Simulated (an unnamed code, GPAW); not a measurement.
# Si/V(110): work function by functional and basis

Wanted: work functions and dipole of Si/V(110), with the cost of each level.

Calculated with GPAW 26.7.0 and the unnamed code; GPAW, PAW setups; slab in vacuum, in the first sound run; inputs show where later runs differ.

Most raw output is cut from this account.

## (1) The starting structure

The cell holds 5 atoms: 4 V and 1 Si. Its edges and angles: a = 2.615 Å, b = 2.615 Å, c = 26.731 Å, α = 90.0°, β = 90.0°, γ = 70.5°. Vacuum lies along c.

## (2) Relaxing the atoms

The atoms are relaxed first, since the surface dipole, and with it the work function, follows the positions of the outer layers. The lowest 2 atoms are held at bulk positions and keep their forces.

run.py

```python
import json
import numpy as np
from ase import Atoms
from ase.constraints import FixAtoms
from ase.optimize import BFGS
from gpaw import GPAW, PW

slab = Atoms(
    ['V', 'V', 'V', 'V', 'Si'],
    positions=[
        [0.00000, 0.00000, 9.00000],
        [2.13546, 0.00000, 11.13546],
        [0.00000, 0.00000, 13.27092],
        [2.13546, 0.00000, 15.40639],
        [0.00000, 0.00000, 17.73101]],
    cell=[[2.13546, -1.51, 0.0], [2.13546, 1.51, 0.0], [0.0, 0.0, 26.73101]],
    pbc=[True, True, False])

slab.calc = GPAW(mode=PW(400), xc='PBE', kpts={'size': (13, 13, 1), 'gamma': True},
                 occupations={'name': 'fermi-dirac', 'width': 0.1}, nbands='200%',
                 convergence={'density': 0.0001}, maxiter=200,
                 poissonsolver={'dipolelayer': 'xy'},
                 symmetry={'tolerance': 1e-3, 'extra_ids': [1, 1, 0, 0, 0]}, txt='slab.txt')
result = {}
slab.set_constraint(FixAtoms([0, 1]))
path = []
opt = BFGS(slab, maxstep=0.2)
opt.attach(lambda: path.append((slab.get_potential_energy(), slab.positions.tolist(), slab.get_forces().tolist())))
result['relaxed'] = bool(opt.run(fmax=0.05, steps=30))
result['path'] = path
energy = slab.get_potential_energy()
fermi = slab.calc.get_fermi_level()
v = slab.calc.get_electrostatic_potential().mean((0, 1)) - fermi
n = slab.calc.get_pseudo_density().mean((0, 1))
L = slab.cell[2, 2]
z = np.arange(len(v)) * L / len(v)
low, high = slab.positions[:, 2].min(), slab.positions[:, 2].max()
below, above = np.interp([low - 6.8, high + 6.8], z, v)
slopes = [np.interp(x, z, np.gradient(v, z)) for x in (low - 6.8, high + 6.8)]
eps = np.array([[slab.calc.get_eigenvalues(k, s) for k in range(len(slab.calc.get_ibz_k_points()))]
                for s in range(slab.calc.get_number_of_spins())]) - fermi
top, bottom = eps[eps < 0].max(), eps[eps > 0].min()
dipole = slab.get_dipole_moment()[2]
print(f'energy {energy:.4f} eV, Fermi level {fermi:.4f} eV, dipole {dipole:.5f} e A')
print(f'potential 6.8 A off the faces, from the Fermi level: lower {below:.4f} eV, upper {above:.4f} eV')
print(f'slope of the potential there: lower {slopes[0]:.5f}, upper {slopes[1]:.5f} eV/A')
print(f'nearest levels on the mesh: {top:.4f} and {bottom:.4f} eV')
print('magnetic moment', round(slab.get_magnetic_moment(), 3))
result.update(energy=energy, fermi=fermi, dipole=dipole, below=below, above=above, slopes=slopes, edges=[top, bottom],
              z=z.tolist(), v=v.tolist(), n=n.tolist(), positions=slab.positions.tolist(),
              forces=slab.get_forces(apply_constraint=False).tolist(), moments=slab.get_magnetic_moments().tolist())
json.dump(result, open('result.json', 'w'))
```

Started as:

```
> OMP_NUM_THREADS=1 OPENBLAS_NUM_THREADS=1 python run.py
```

It took 75 min on 1 thread of Arm Neoverse V1, shared host; peak memory 0.34 GiB.

This run has no spin polarisation, although V can carry a moment.

The steps of the relaxation:

```
step  energy less that of the first step (eV)  largest force (eV/Å)
   1                                   0.0000                0.8311
   2                                  -0.0140                0.7855
   3                                  -0.0668                0.7242
   4                                  -0.0830                0.2538
   5                                  -0.0853                0.2041
   6                                  -0.0886                0.2940
   7                                  -0.0933                0.3149
   8                                  -0.0993                0.2232
   9                                  -0.1018                0.2154
  10                                  -0.1038                0.2233
  11                                  -0.1059                0.2191
  12                                  -0.1113                0.1874
  13                                  -0.1188                0.2654
  14                                  -0.1212                0.1408
  15                                  -0.1225                0.0311
```

The atoms that moved most (Å):

```
atom     dx     dy      dz  length
 Si5  0.000  0.000  -0.311   0.311
  V4  0.000  0.000  -0.074   0.074
  V3  0.000  0.000  -0.036   0.036
```

Final coordinates:

```xyz
5
Lattice="2.1355 -1.5100 0.0000 2.1355 1.5100 0.0000 0.0000 0.0000 26.7310" Properties=species:S:1:pos:R:3
V     0.0000    0.0000    9.0000
V     2.1355    0.0000   11.1355
V     0.0000    0.0000   13.2350
V     2.1355    0.0000   15.3324
Si    0.0000    0.0000   17.4196
```

This step gave:

```yaml
dipole_along_the_normal: -0.01619 e·Å
levels_nearest_the_fermi_level_on_the_mesh: -5.22e-4, 0.002731 eV from the Fermi level
upper_work_function: 5.104 eV
lower_work_function: 4.774 eV
```

The electrostatic potential energy of an electron (without an applied field's), less the Fermi level, planar mean oscillates, so the rows of the table below give means over windows of 2.14 Å about each position, cut where the curve ends. Its maxima inside the range that stand out by 2 % of the span (Å: eV): 10.1: -1.03, 12.2: -1.29, 14.3: -1.31, 16.4: -1.83. Its minima: 9.0: -19.9, 11.1: -19.8, 13.3: -19.7, 15.3: -19.7, 17.4: -20.3.

Electrostatic potential energy of an electron (without an applied field's), less the Fermi level, planar mean against z; means over each step:

z (Å), electrostatic potential energy of an electron (without an applied field's), less the Fermi level, planar mean (eV) and a bar from the least value:
```
     1.07        4.8 #############################
     3.21        4.8 #############################
     5.35        4.7 #############################
     7.49        1.2 ######################
     9.63       -9.3 #
    11.77       -9.5 #
    13.91       -9.5 #
    16.05       -9.9 
    18.19       -5.6 #########
    20.33        5.0 ##############################
    22.47        5.1 ##############################
    24.61        5.1 ##############################
```

Table of pseudo valence density, planar mean by z:

```
z (Å)  pseudo valence density, planar mean (e/Å³)
  5.0                                      1.7e-4
  5.5                                      5.4e-4
  6.0                                     0.00171
  6.5                                     0.00547
  7.0                                      0.0163
  7.5                                      0.0447
  8.0                                       0.133
  8.5                                       0.702
  9.0                                        2.29
  9.5                                       0.752
 10.0                                       0.277
 10.5                                       0.466
 11.0                                        1.98
 11.5                                        1.16
 12.0                                       0.306
 12.5                                       0.386
 13.0                                        1.70
 13.5                                        1.57
 14.0                                       0.363
 14.5                                       0.321
 15.0                                        1.27
 15.5                                        1.90
 16.0                                       0.433
 16.5                                       0.284
 17.0                                       0.315
 17.5                                       0.268
 18.0                                       0.268
 18.5                                       0.125
 19.0                                      0.0373
 19.5                                     0.00947
 20.0                                     0.00235
 20.5                                      5.6e-4
 21.0                                      1.3e-4
```

The relaxation lowered the energy of the cell by 0.122 eV (energies extrapolated to zero smearing; the optimiser's log prints free energies). The largest force left on a free atom is 0.031 eV/Å.

## (3) Plane waves, PBE

With the geometry fixed, the planar mean of the potential gives the vacuum level on each side.

run.py: that of step 2 with these lines changed.

```diff
@@ -3,4 +3,2 @@
 from ase import Atoms
-from ase.constraints import FixAtoms
-from ase.optimize import BFGS
 from gpaw import GPAW, PW
@@ -12,5 +10,5 @@
         [2.13546, 0.00000, 11.13546],
-        [0.00000, 0.00000, 13.27092],
-        [2.13546, 0.00000, 15.40639],
-        [0.00000, 0.00000, 17.73101]],
+        [0.00000, 0.00000, 13.23503],
+        [2.13546, -0.00000, 15.33236],
+        [-0.00000, 0.00000, 17.41964]],
     cell=[[2.13546, -1.51, 0.0], [2.13546, 1.51, 0.0], [0.0, 0.0, 26.73101]],
@@ -20,12 +18,6 @@
                  occupations={'name': 'fermi-dirac', 'width': 0.1}, nbands='200%',
-                 convergence={'density': 0.0001}, maxiter=200,
+                 convergence={'density': 1e-05}, maxiter=200,
                  poissonsolver={'dipolelayer': 'xy'},
-                 symmetry={'tolerance': 1e-3, 'extra_ids': [1, 1, 0, 0, 0]}, txt='slab.txt')
+                 symmetry={'tolerance': 1e-3}, txt='slab.txt')
 result = {}
-slab.set_constraint(FixAtoms([0, 1]))
-path = []
-opt = BFGS(slab, maxstep=0.2)
-opt.attach(lambda: path.append((slab.get_potential_energy(), slab.positions.tolist(), slab.get_forces().tolist())))
-result['relaxed'] = bool(opt.run(fmax=0.05, steps=30))
-result['path'] = path
 energy = slab.get_potential_energy()
```

The job ended after 6.1 min (1 thread; peak memory 0.34 GiB).

Numbers from this step:

```yaml
dipole_along_the_normal: -0.01177 e·Å
levels_nearest_the_fermi_level_on_the_mesh: -3.74e-4, 0.003055 eV from the Fermi level
upper_work_function: 5.106 eV
lower_work_function: 4.776 eV
```

The electrostatic potential energy of an electron (without an applied field's), less the Fermi level, planar mean by z:

z (Å), electrostatic potential energy of an electron (without an applied field's), less the Fermi level, planar mean (eV) and a bar from the least value:
```
      0.0        4.9 ##############################
      0.5        4.8 ##############################
      1.0        4.8 ##############################
      1.5        4.8 ##############################
      2.0        4.8 ##############################
      2.5        4.8 ##############################
      3.0        4.8 ##############################
      3.5        4.8 ##############################
      4.0        4.8 ##############################
      4.5        4.8 ##############################
      5.0        4.8 ##############################
      5.5        4.8 ##############################
      6.0        4.7 ##############################
      6.5        4.6 #############################
      7.0        4.2 #############################
      7.5        3.0 ###########################
      8.0       -0.3 #######################
      8.5       -9.6 ############
      9.0      -19.8 
      9.5       -9.1 #############
     10.0       -1.2 ######################
     10.5       -5.7 #################
     11.0      -18.6 #
     11.5      -12.9 ########
     12.0       -2.2 #####################
     12.5       -3.8 ###################
     13.0      -16.4 ####
     13.5      -15.7 #####
     14.0       -3.3 ####################
     14.5       -2.5 #####################
     15.0      -13.8 #######
     15.5      -18.2 ##
     16.0       -5.6 #################
     16.5       -2.2 #####################
     17.0      -11.5 ##########
     17.5      -19.7 
     18.0       -6.6 ################
     18.5        1.7 ##########################
     19.0        4.2 #############################
     19.5        4.9 ##############################
     20.0        5.1 ##############################
     20.5        5.1 ##############################
     21.0        5.1 ##############################
     21.5        5.1 ##############################
     22.0        5.1 ##############################
     22.5        5.1 ##############################
     23.0        5.1 ##############################
     23.5        5.1 ##############################
     24.0        5.1 ##############################
     24.5        5.1 ##############################
     25.0        5.1 ##############################
     25.5        5.1 ##############################
     26.0        5.1 ##############################
     26.5        5.0 ##############################
```

The pseudo valence density, planar mean oscillates, so the rows of the table below give means over windows of 2.14 Å about each position, cut where the curve ends. Its maxima inside the range that stand out by 2 % of the span (Å: e/Å³): 9.0: 2.33, 11.1: 2.31, 13.3: 2.31, 15.4: 2.27. Its minima: 10.1: 0.268, 12.2: 0.276, 14.3: 0.280.

The pseudo valence density, planar mean by z; means over each step:

```
z (Å)  pseudo valence density, planar mean (e/Å³)
 3.21                                      5.8e-6
 5.35                                      9.1e-4
 7.49                                       0.125
 9.63                                       0.946
11.77                                       0.961
13.91                                       0.965
16.05                                       0.875
18.19                                       0.182
20.33                                     0.00310
22.47                                      6.9e-6
```

Force by atom:

```
atom  x (eV/Å)  y (eV/Å)  z (eV/Å)   size
  V1     0.000     0.000     0.481  0.481
  V2     0.000     0.000    -0.453  0.453
  V3     0.000     0.000    -0.005  0.005
  V4     0.000     0.000     0.005  0.005
 Si5     0.000     0.000    -0.029  0.029
```

The potential is flat to 3.3e-5 eV/Å where it is read, so the vacuum is wide enough.

## (4) Self-consistent run: xc = "vdW-DF2"

The same geometry under vdW-DF2, to see how far the functional moves the levels against the vacuum (the van der Waals functionals take revPBE setups).

run.py: that of step 3 with these lines changed.

```diff
@@ -16,3 +16,3 @@
 
-slab.calc = GPAW(mode=PW(400), xc='PBE', kpts={'size': (13, 13, 1), 'gamma': True},
+slab.calc = GPAW(mode=PW(400), xc='vdW-DF2', kpts={'size': (13, 13, 1), 'gamma': True},
                  occupations={'name': 'fermi-dirac', 'width': 0.1}, nbands='200%',
```

Run time: 6.4 min. Hardware: 1 thread; peak memory 0.47 GiB.

Numbers from this step:

- dipole along the normal: -0.01164 e·Å
- levels nearest the Fermi level on the mesh: -8.83e-4, 0.005629 eV from the Fermi level
- upper work function: 5.300 eV
- lower work function: 4.973 eV

The electrostatic potential energy of an electron (without an applied field's), less the Fermi level, planar mean oscillates, so the rows of the table below give means over windows of 2.14 Å about each position, cut where the curve ends. Its maxima inside the range that stand out by 2 % of the span (Å: eV): 10.1: -1.25, 12.2: -1.51, 14.3: -1.52, 16.4: -1.96. Its minima: 9.0: -19.8, 11.1: -19.7, 13.3: -19.6, 15.3: -19.6, 17.4: -20.3.

Electrostatic potential energy of an electron (without an applied field's), less the Fermi level, planar mean against z; means over each step:

```
z (Å)  electrostatic potential energy of an electron (without an applied field's), less the Fermi level, planar mean (eV)
 1.07                                                                                                                4.99
 3.21                                                                                                                4.97
 5.35                                                                                                                4.93
 7.49                                                                                                                1.22
 9.63                                                                                                               -9.38
11.77                                                                                                               -9.54
13.91                                                                                                               -9.54
16.05                                                                                                               -9.90
18.19                                                                                                               -5.57
20.33                                                                                                                5.21
22.47                                                                                                                5.30
24.61                                                                                                                5.30
```

The pseudo valence density, planar mean oscillates, so the rows of the table below give means over windows of 2.14 Å about each position, cut where the curve ends. Its maxima inside the range that stand out by 2 % of the span (Å: e/Å³): 9.0: 2.34, 11.1: 2.32, 13.3: 2.32, 15.4: 2.28. Its minima: 10.1: 0.260, 12.2: 0.269, 14.3: 0.273.

Table of pseudo valence density, planar mean by z; means over each step:

z (Å), pseudo valence density, planar mean (e/Å³) and a bar:
```
     3.21       0.00 
     5.35       0.00 
     7.49       0.12 ####
     9.63       0.95 #############################
    11.77       0.96 ##############################
    13.91       0.97 ##############################
    16.05       0.88 ###########################
    18.19       0.18 ######
    20.33       0.00 
    22.47       0.00
```

Force by atom:

```
atom  x (eV/Å)  y (eV/Å)  z (eV/Å)   size
  V1     0.000     0.000     0.060  0.060
  V2     0.000     0.000    -0.448  0.448
  V3     0.000     0.000    -0.022  0.022
  V4     0.000     0.000     0.049  0.049
 Si5     0.000     0.000     0.358  0.358
```

The upper face's work function is 5.300 eV, against 5.106 eV in the first plane-wave PBE run at this geometry.

## (5) Self-consistent run: xc = "RPBE"

The same geometry under RPBE, to see how far the functional moves the levels against the vacuum.

run.py: that of step 4 with these lines changed.

```diff
@@ -16,3 +16,3 @@
 
-slab.calc = GPAW(mode=PW(400), xc='vdW-DF2', kpts={'size': (13, 13, 1), 'gamma': True},
+slab.calc = GPAW(mode=PW(400), xc='RPBE', kpts={'size': (13, 13, 1), 'gamma': True},
                  occupations={'name': 'fermi-dirac', 'width': 0.1}, nbands='200%',
```

The job ended after 5.8 min (1 thread; peak memory 0.34 GiB).

This step gave:

* dipole along the normal: -0.01347 e·Å
* levels nearest the Fermi level on the mesh: -4.98e-4, 5.59e-4 eV from the Fermi level
* upper work function: 5.033 eV
* lower work function: 4.655 eV

The electrostatic potential energy of an electron (without an applied field's), less the Fermi level, planar mean oscillates, so the rows of the table below give means over windows of 2.14 Å about each position, cut where the curve ends. Its maxima inside the range that stand out by 2 % of the span (Å: eV): 10.1: -1.14, 12.2: -1.40, 14.3: -1.43, 16.4: -1.93. Its minima: 9.0: -20.0, 11.1: -19.9, 13.3: -19.8, 15.3: -19.8, 17.4: -20.5.

Table of electrostatic potential energy of an electron (without an applied field's), less the Fermi level, planar mean by z; means over each step:

z (Å), electrostatic potential energy of an electron (without an applied field's), less the Fermi level, planar mean (eV) and a bar from the least value:
```
     1.07        4.7 #############################
     3.21        4.7 #############################
     5.35        4.6 #############################
     7.49        1.0 ######################
     9.63       -9.4 #
    11.77       -9.6 #
    13.91       -9.6 #
    16.05      -10.0 
    18.19       -5.7 #########
    20.33        5.0 ##############################
    22.47        5.0 ##############################
    24.61        5.0 ##############################
```

The upper face's work function is 5.033 eV, against 5.106 eV in the first plane-wave PBE run at this geometry.

(Continued in part 2 of 3.)

[Logs are printed without paths, hosts, clocks, repeated set-up lines and the standing remarks that a program may print on its own settings, such as how far it seeks lower states.]

[Hosts, paths, dates, database ids (printed as entryN), source tags and the programs' standing remarks are cut or masked in the printed files.]
